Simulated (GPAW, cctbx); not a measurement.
# How far are the atoms of GaAs from free atoms?

Aim: compute the bonding part of the density of GaAs, find which reflections carry it, and see how it biases an ordinary refinement.

The structure was built from the zinc-blende structure type, with a starting volume within about 10 % of a database entry's, and then relaxed; it need not be the stable form. All numbers below are calculated.

## 1. Find the equilibrium geometry

The density hangs on the geometry, so cell and atoms are relaxed first, with the symmetry held. The cutoff is set higher than for the density because stress converges slowly with plane waves.

Settings: GPAW 26.7.0, PBE, 570 eV, 5×5×5 k-points, Fermi–Dirac width 0.05 eV, BFGS to 0.03 eV/Å.

```text
cell
1.0
     0.000000000    2.717602215    2.717602215
     2.717602215    0.000000000    2.717602215
     2.717602215    2.717602215    0.000000000
Ga As
1 1
Direct
0.000000000 0.000000000 0.000000000
0.750000000 0.750000000 0.750000000
```

```console
$ OMP_NUM_THREADS=1 mpirun -n 4 gpaw python run.py > gpaw.log
```

```text
BFGS:    0       -7.852307        2.150075
BFGS:    1       -8.020044        1.500260
BFGS:    2       -8.200871        0.256813
BFGS:    3       -8.207610        0.052726
BFGS:    4       -8.207946        0.004886
cell  4.0810 4.0810 4.0810  60.00 60.00 60.00
volume 48.062 A^3, largest force 0.000 eV/A, largest stress 0.03 GPa
```

The cell moved far, while the k-mesh and basis were chosen for the start, so the final shape may be somewhat biased.

After 4 steps the volume has changed by +19.7 % and the energy by -0.356 eV; the largest stress left is 0.03 GPa. It took 29 s on 4 cores of Intel(R) Xeon(R) Processor @ 2.50GHz (Skylake/Cascade Lake) (shared host), peak memory 0.67 GiB.

Relaxed structure: F-43m (no. 216), a = 5.7715 Å, b = 5.7715 Å, c = 5.7715 Å, α = 90.00°, β = 90.00°, γ = 90.00°.

| atom | mult. | x | y | z |
| --- | --- | --- | --- | --- |
| As1 | 4 | 1/4 | 3/4 | 3/4 |
| Ga1 | 4 | 0 | 0 | 0 |

## 2. Density and charge transfer

X-rays see the whole electron density, so the PAW density is rebuilt with its core regions. Subtracting spherical free atoms from the same code cancels the cores and leaves the deformation density Δρ, the part due to bonding.

Settings: PBE, 450 eV, 6×6×6 k-points, Fermi–Dirac width 0.05 eV; primitive cell of 2 atoms.

```console
$ OMP_NUM_THREADS=1 mpirun -n 4 gpaw python run.py > gpaw.log
```

```text
|iter:   1|       0s |   -8.329751 | -0.68 |       |
|iter:   2|       0s |   -8.312482 | -2.94 | -0.89 |
|iter:   3|       0s |   -8.242186 | -2.11 | -0.93 |
...
|iter:   6|       1s |   -8.244034c| -5.87 | -2.79 |
|iter:   7|       1s |   -8.244035c| -7.20 | -3.55 |
|iter:   8|       1s |   -8.244035c| -8.32c| -4.15c|
```

```text
grid (40, 40, 40)  electrons 64.000  moved by bonding 0.458 e
deformation density beyond 0.5 A of the nuclei: max 0.125, min -0.055 e/A^3
atom        x       y       z   Voronoi charge  moment
As1    0.2500  0.2500  0.2500     -0.146       0.00
Ga2    0.0000  0.0000  0.0000      0.146       0.00
mean inner potential of superposed free atoms 14.391 V
total magnetic moment 0.000 muB
```

Deformation density in a plane through the shortest contact of the As atom at the origin, in 0.01 e/Å³ (clipped at ±99); x from -1.6 to 4.1 Å, y from 2.4 down to -2.4 Å:

```text
 -2   .   .   .  -5  -3  -2  -1  -1  -1  -1  -1  -1  -1  -1  -1
 -1  -4   .  -3  -4  -2  -2  -1  -1  -1  -1  -1  -1  -1  -1  -1
 -1  -4  -3   1   3   2   0  -1  -1  -2  -2  -1  -1  -1  -1  -1
  0   1   6  11  10   4   1   0  -1  -2  -3  -2  -1   0  -1  -1
  0   2   6   9   6   2   2   3   2  -3  -5  -5  -3  -1  -1  -1
 -1  -1   0  -2   .  -3   2   9   6  -3  -2   .  -5  -4  -2  -2
 -1  -2  -3  -3   .   .   3  12   8  -4   .   .  -2  -5  -3  -2
 -1  -1  -1  -3   .  -3   2   9   6  -3  -3   .  -5  -3  -2  -1
 -1   0   1   1  -2  -3   0   3   2  -2  -3  -1   3   4   2   0
 -1   0   1   1  -1  -2  -1   0   0   0   2   8  12   9   3   1
 -1  -1  -1   0  -1  -1  -1  -1  -1   0   2   7   8   4   1   2
 -1  -1  -1  -1  -1  -1  -1  -1  -1  -1  -1  -1  -3   .  -3   5
 -1  -1  -1  -1  -1  -1  -1  -1  -1  -2  -2  -4   .   .   .   6
```

Atoms in or within 0.15 Å of the plane: As (3.3, -2.4), As (0.0, 0.0), Ga (2.5, 0.0), Ga (-0.8, 2.4) Å. Dots mark points within about 0.45 Å of a nucleus; large values next to them are atomic features.

As gains most (-0.15 e) and Ga loses most (+0.15 e), as electronegativity suggests. Such charges fall far short of formal ones, since overlapping free atoms already put density on their neighbours. Along the shortest contact from the As atom at the map's origin, As–Ga at 2.50 Å, Δρ is +0.12 e/Å³ at the midpoint and highest, +0.12, 1.12 Å from As (points within 0.5 Å of a nucleus left out): a bond charge, the mark of covalency. Point values carry grid noise of about 0.01 e/Å³. The run needed 8 iterations, 11 s.

## 3. From the density to structure factors

The Fourier components of Δρ, added to those of the free atoms, give the static X-ray structure factors; the Mott–Bethe relation turns them into the Fourier components V of the potential that fast electrons feel.

```text
static structure factors of the conventional cell: F in electrons, V (Mott-Bethe) in volts
   h  k  l      d  |F| table  |F| free   |F| DFT   change   |V| free  |V| DFT  change %
   1  1  1  3.3322   155.803   155.921   156.530    0.608     6.669    6.507     -2.4
   0  2  0  2.8857     5.635     5.700     6.076    0.376     0.457    0.382    -16.4
   0  2  2  2.0405   191.700   191.289   190.879   -0.410     6.424    6.465      0.6
   1  3  1  1.7402   127.516   127.078   126.546   -0.531     3.901    3.939      1.0
   2  2  2  1.6661     4.971     5.189     5.086   -0.103     0.186    0.207     11.0
   0  4  0  1.4429   165.007   164.387   164.179   -0.207     4.547    4.558      0.2
   1  3  3  1.3241   111.309   110.928   111.182    0.254     2.934    2.923     -0.4
   0  4  2  1.2905     5.702     5.787     5.652   -0.136     0.088    0.093      6.1
   2  4  2  1.1781   146.207   145.780   145.976    0.196     3.647    3.641     -0.2
   3  3  3  1.1107    99.341    99.072    99.187    0.115     2.413    2.410     -0.1
   1  5  1  1.1107    99.341    99.072    99.166    0.094     2.413    2.411     -0.1
   0  4  4  1.0203   131.670   131.332   131.524    0.192     3.094    3.089     -0.2
   1  5  3  0.9756    89.909    89.681    89.803    0.123     2.075    2.072     -0.1
   2  4  4  0.9619     6.312     6.274     6.255   -0.019     0.038    0.039      1.1
```

The largest X-ray change is +0.61 e on 111, 0.4 % of |F|. For electrons V goes as (Z − F)/g², so a change of F counts against Z − F, which is small at low angle and wherever the atoms' terms cancel: |V| of 020 moves by -16.4 % (0.46 to 0.38 V) against +6.6 % in |F|. The last three rows still change by up to 0.19 e, so the effect has not died out in this range. The tabulated Hartree–Fock atoms differ from the free DFT atoms by up to 0.62 e, so the choice of reference atom matters too.

## 4. Which functional?

The same geometry is run with other functionals, to see whether the bonding signal is larger than the spread between approximations. Free atoms are LDA for LDA and PBE otherwise, meta-GGAs and hybrids keep PBE cores; hybrids take a coarser mesh, so PBE is repeated on it.

```csv
run,ΔF 111 (e),ΔF 131 (e),ΔF 022 (e),q(As) (e),moved (e),time
PBE,+0.608,-0.531,-0.410,-0.146,0.458,11 s
LDA,+0.557,-0.510,-0.382,-0.132,0.432,11 s
revPBE,+0.623,-0.535,-0.425,-0.154,0.477,11 s
r2SCAN,+0.633,-0.583,-0.444,-0.169,0.494,15 s
HSE06 3×3×3,+0.726,-0.672,-0.539,-0.192,0.564,59 s
PBE 3×3×3,+0.750,-0.578,-0.441,-0.173,0.515,10 s
PBE 300 eV,+0.608,-0.531,-0.409,-0.147,0.457,10 s
PBE 650 eV,+0.607,-0.532,-0.410,-0.146,0.459,14 s
PBE 3×3×3,+0.750,-0.578,-0.441,-0.173,0.515,10 s
PBE width 1.2 (unsound),+0.408,-0.406,-0.290,-0.094,0.344,11 s
```

At the base's settings ΔF(111) spans +0.557 to +0.633 e, a spread of 12 % of the PBE value; over the three listed reflections the spread is at most 15 %, so sign and size hold across the functionals. Like for like on the coarse mesh, ΔF(111) goes from +0.750 e (PBE) to +0.726 e (HSE06), at 6 times the time; the mesh alone moves PBE by +0.142 e. The run marked unsound (smearing far too wide) misses ΔF(111) by 0.200 e. The hybrid runs use crystal symmetry and a single coarse mesh, with no separate check of either. Times are from shared hosts.

## 5. Refining ordinary atoms against data with bonding

Routine crystallography fits spherical atoms. To see the bias, intensities are simulated from tabulated atoms plus the DFT change ΔF, so that bonding alone can misfit (3142 reflections of the full sphere, merged to the counts below, to 0.4 Å, 1.5 % proportional noise plus counting noise, assumed isotropic U as listed, Δρ smeared by the mean U) and refined with cctbx over different ranges.

```
                    range  data      R1  GooF  U As1 (true 0.0058)  U Ga1 (true 0.006)  largest shift (Å)  Δρ max, min (e/Å³)
                 all data   195  0.0037  1.08               0.0058              0.0060             0.0000         0.16, -0.18
 low resolution, d > 0.84    29  0.0039  1.31               0.0056              0.0058             0.0000         0.08, -0.06
     high order, d < 0.75   153  0.0039  1.03               0.0058              0.0060             0.0000         0.13, -0.14
occupancies free, d > 0.7    45  0.0034  1.21               0.0058              0.0059             0.0000         0.11, -0.06
```

With all data GooF is 1.08, diluted by the many high-angle data; the misfit shows at low resolution; the top residual peak, near noise level, lies 1.29 Å from Ga and 1.41 Å from As, between them. No U is off by more than 3 s.u. at low resolution. Symmetry fixes every coordinate, so the shifts are zero by construction. With As1 held at 1 and the scale free, the other occupancies refine to Ga1 0.998(0.002), within three s.u. of full.

## 6. Answer

Bonding moves 0.46 e in the primitive cell of GaAs and changes the structure factors of the conventional cell in the table above by at most 0.61 e (111, 0.4 %), and among reflections above 2 % of the strongest by up to 6.6 % (020). The shortest bond, As–Ga, has Δρ = +0.12 e/Å³ at its midpoint, a covalent bond charge. At the base's settings ΔF(111) spans +0.557 to +0.633 e, a spread of 12 % of the PBE value; over the three listed reflections the spread is at most 15 %, so sign and size hold across the functionals. With all data GooF is 1.08, diluted by the many high-angle data. Limits: static density, frozen cores, no spin–orbit coupling.

[Outputs are excerpts: Python notices, other lines and further rows are left out; steps that failed or that the build refused (PBEsol, TPSS) are not shown.]

[Logs are printed without paths, hosts, clocks, repeated set-up lines and the standing remarks that a program may print on its own settings, such as how far it seeks lower states.]
